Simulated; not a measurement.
# Amorphous Al2O3: valence band and core levels, part 3 of 3

Aim: make a small model of amorphous Al2O3 and see how disorder spreads its core levels and valence spectrum.

DFT, PBEsol, plane-wave PAW, scalar-relativistic; PAW set soft_1.

So far. Step 7 (Valence states): The largest force component on a free atom is 0.019 eV/Å, so the atoms are at rest for these settings too. Step 9 (Z+1 stand-in on atom 2): The run ends at a pressure of 1.46 GPa, with forces up to 2.6 eV/Å.

**10. Z+1 stand-in on atom 3**

System of this step: Al13SiO21. The cell holds 35 atoms: 13 Al, 1 Si and 21 O. Its edges and angles: a = 7.258 Å, b = 7.258 Å, c = 7.258 Å, α = 90.0°, β = 90.0°, γ = 90.0°.

The same swap on atom 3.

File input.yaml:

```yaml
crystal:
  lattice:
    - [7.2578599433, 0.0, 0.0]
    - [0.0, 7.2578599433, 0.0]
    - [0.0, 0.0, 7.2578599433]
  atoms:
    - { symbol: Al, position: [0.3153868354, 0.524593305, 0.5915540324] }
    - { symbol: Al, position: [0.3139982755, 1.117271587, 0.750762771] }
    - { symbol: Si, position: [-0.2072718015, 0.8751386882, 1.0711898288] }
    - { symbol: Al, position: [0.5812192056, 0.1977633797, 0.2114529085] }
    - { symbol: Al, position: [0.7413456049, 0.6455648115, 0.6825238818] }
    - { symbol: Al, position: [0.6530107464, 0.5586294106, 0.2718449573] }
    - { symbol: Al, position: [-0.0823354016, 0.3017347041, 1.1574105382] }
    - { symbol: Al, position: [0.1956836958, 1.0672637146, 0.1676987057] }
[... 23 atom lines left out ...]
    - { symbol: O, position: [0.2128086884, 0.8081798242, 0.427630693] }
    - { symbol: O, position: [0.1435467888, 0.295290402, 0.0575152778] }
    - { symbol: O, position: [0.3498254227, 1.0245023499, -0.0224618931] }
    - { symbol: O, position: [0.267419699, 0.6458050649, 0.7929354632] }
kpoints:
  mp_grid: { grid: [2, 2, 2] }
scf:
  occupations: { method: fermi_dirac, width: 0.03 }
  n_extra_bands: 27
hamiltonian:
  xc: pbesol
  pseudopotentials: { kind: paw, paw: { folder: soft_1 }, xc_functional: pbe }
output:
  forces: true
  stress: true
```

On the command line:

```
$ dft run input.yaml --threads 8 --pin off --max-ram 23552MiB --backend cpu --events-out ev --progress --plain --runs-dir out
```

Elapsed: 4.5 s, on 8 threads of Arm Neoverse V1, shared host; peak memory 1.7 GiB; 31 s of CPU time.

This step gave:

```
free energy             : -19259.9690 eV
energy at zero smearing : -19259.9669 eV
smearing term TS        : 0.004033 eV
Fermi energy            : 9.295 eV
pressure                : 1.809 GPa
```

The run ends at a pressure of 1.81 GPa, with forces up to 1.9 eV/Å.

**11. Z+1 stand-in on atom 15**

System of this step: Al14O20F. The cell holds 35 atoms: 14 Al, 1 F and 20 O. Its edges and angles: a = 7.258 Å, b = 7.258 Å, c = 7.258 Å, α = 90.0°, β = 90.0°, γ = 90.0°.

The same swap on atom 15.

Edit input.yaml of step 10 so:

```diff
@@ -8,3 +8,3 @@
     - { symbol: Al, position: [0.3139982755, 1.117271587, 0.750762771] }
-    - { symbol: Si, position: [-0.2072718015, 0.8751386882, 1.0711898288] }
+    - { symbol: Al, position: [-0.2072718015, 0.8751386882, 1.0711898288] }
     - { symbol: Al, position: [0.5812192056, 0.1977633797, 0.2114529085] }
@@ -20,3 +20,3 @@
     - { symbol: Al, position: [0.3184580154, 0.456064512, 0.9712546128] }
-    - { symbol: O, position: [0.6637373848, 0.7503205146, 0.8949665534] }
+    - { symbol: F, position: [0.6637373848, 0.7503205146, 0.8949665534] }
     - { symbol: O, position: [0.0817326576, 0.1224008145, 0.6731236224] }
```

The job ended after 5.1 s (8 threads; peak memory 1.7 GiB).

Numbers from this step:

```yaml
free_energy: -19402.6928 eV
energy_at_zero_smearing: -19402.6906 eV
smearing_term_ts: 0.004378 eV
fermi_energy: 9.375 eV
pressure: 3.665 GPa
```

The run ends at a pressure of 3.67 GPa, with forces up to 2.9 eV/Å.

**12. Z+1 stand-in on atom 16**

System of this step: Al14O20F. The cell holds 35 atoms: 14 Al, 20 O and 1 F. Its edges and angles: a = 7.258 Å, b = 7.258 Å, c = 7.258 Å, α = 90.0°, β = 90.0°, γ = 90.0°.

The same swap on atom 16.

Edit input.yaml of step 11 so:

```diff
@@ -20,4 +20,4 @@
     - { symbol: Al, position: [0.3184580154, 0.456064512, 0.9712546128] }
-    - { symbol: F, position: [0.6637373848, 0.7503205146, 0.8949665534] }
-    - { symbol: O, position: [0.0817326576, 0.1224008145, 0.6731236224] }
+    - { symbol: O, position: [0.6637373848, 0.7503205146, 0.8949665534] }
+    - { symbol: F, position: [0.0817326576, 0.1224008145, 0.6731236224] }
     - { symbol: O, position: [0.6305917321, 0.8109370569, 0.2472048031] }
```

It took 4.6 s on 8 threads; peak memory 1.7 GiB; 33 s of CPU time.

This step gave:

```yaml
free_energy: -19402.8566 eV
energy_at_zero_smearing: -19402.8563 eV
smearing_term_ts: 7.23e-4 eV
fermi_energy: 9.472 eV
pressure: 3.527 GPa
```

The run ends at a pressure of 3.53 GPa, with forces up to 3.0 eV/Å.

**13. Z+1 stand-in on atom 17**

System of this step: Al14O20F. The cell holds 35 atoms: 14 Al, 20 O and 1 F. Its edges and angles: a = 7.258 Å, b = 7.258 Å, c = 7.258 Å, α = 90.0°, β = 90.0°, γ = 90.0°.

The same swap on atom 17.

Edit input.yaml of step 12 so:

```diff
@@ -21,4 +21,4 @@
     - { symbol: O, position: [0.6637373848, 0.7503205146, 0.8949665534] }
-    - { symbol: F, position: [0.0817326576, 0.1224008145, 0.6731236224] }
-    - { symbol: O, position: [0.6305917321, 0.8109370569, 0.2472048031] }
+    - { symbol: O, position: [0.0817326576, 0.1224008145, 0.6731236224] }
+    - { symbol: F, position: [0.6305917321, 0.8109370569, 0.2472048031] }
     - { symbol: O, position: [-0.238184783, 1.1216543495, 0.0651553311] }
```

Wall time 5.8 s (8 threads); peak memory 1.7 GiB.

This step gave:

| Item | Value |
| --- | --- |
| free energy | -19402.9698 eV |
| energy at zero smearing | -19402.9697 eV |
| Fermi energy | 9.648 eV |
| pressure | 3.841 GPa |

The run ends at a pressure of 3.84 GPa, with forces up to 3.0 eV/Å.

**14. Shifts from the Z+1 runs**

An atom with a screened core hole acts like the next element, so the difference of two such total energies is the shift between the two sites; positive is more bound. Shifts count from the last listed atom of each element.

| atom | region | replaced by | shell meant | free energy (eV) | shift (eV) |
| --- | --- | --- | --- | --- | --- |
| Al1 | - | Si | 2p | -19260.092 | -0.12 |
| Al2 | - | Si | 2p | -19260.261 | -0.29 |
| Al3 | - | Si | 2p | -19259.969 | +0.00 |
| O15 | - | F | 1s | -19402.693 | +0.28 |
| O16 | - | F | 1s | -19402.857 | +0.11 |
| O17 | - | F | 1s | -19402.970 | +0.00 |

The stand-in's nearest image is 7.3 Å away. The method gives no absolute levels and the same shift for every shell of an atom.

**15. Outcome**

```json
{
  "strongest listed peak within 13 eV of the zero, at 1486.7 eV": "5.2 eV binding, led by O 2s",
  "strongest listed peak within 13 eV of the zero, at 21.2 eV": "1.5 eV binding, mostly O 2p",
  "spread of the Al level over the listed sites": "0.29 eV",
  "spread of the O level over the listed sites": "0.28 eV"
}
```

**Reading.** Over the listed sites the core levels spread as follows: Al 0.29 eV and O 0.28 eV. Among the sites run, the most bound Al 2p level is that of Al3, bonded to 4 O; the least bound, 0.29 eV shallower, that of Al2, bonded to 4 O. Among the sites run, the most bound O 1s level is that of O15, bonded to 3 Al; the least bound, 0.28 eV shallower, that of O17, bonded to 3 Al. At 21.2 eV the valence spectrum has its highest listed peak within 10.8 eV at 1.5 eV (O 2p). At 1486.7 eV the valence spectrum has its highest listed peaks within 13 eV at 2.8 eV (O 2p) and 5.2 eV (mixed, O 2s leading), and the deeper O 2s line at 17.3 eV is higher still. The shell named is the one with most of the intensity, cross sections included, not always the one with most states there. The spectra rest on a 2×2×2 mesh, so closely spaced maxima can be ripples of the mesh. The dynamics last under a picosecond in a cell of a few dozen atoms, so the model holds more coordination defects than a real glass, and only a few sites got holes.

[Logs are printed without paths, hosts, clocks, repeated set-up lines and the standing remarks that a program may print on its own settings, such as how far it seeks lower states.]

[Hosts, paths, dates, database ids (printed as entryN), source tags and the programs' standing remarks are cut or masked in the printed files.]

[Maps of the electrostatic potential energy from the program leave out the sawtooth potential of an applied field or a dipole correction, so their vacuum need not be flat; work functions include it.]
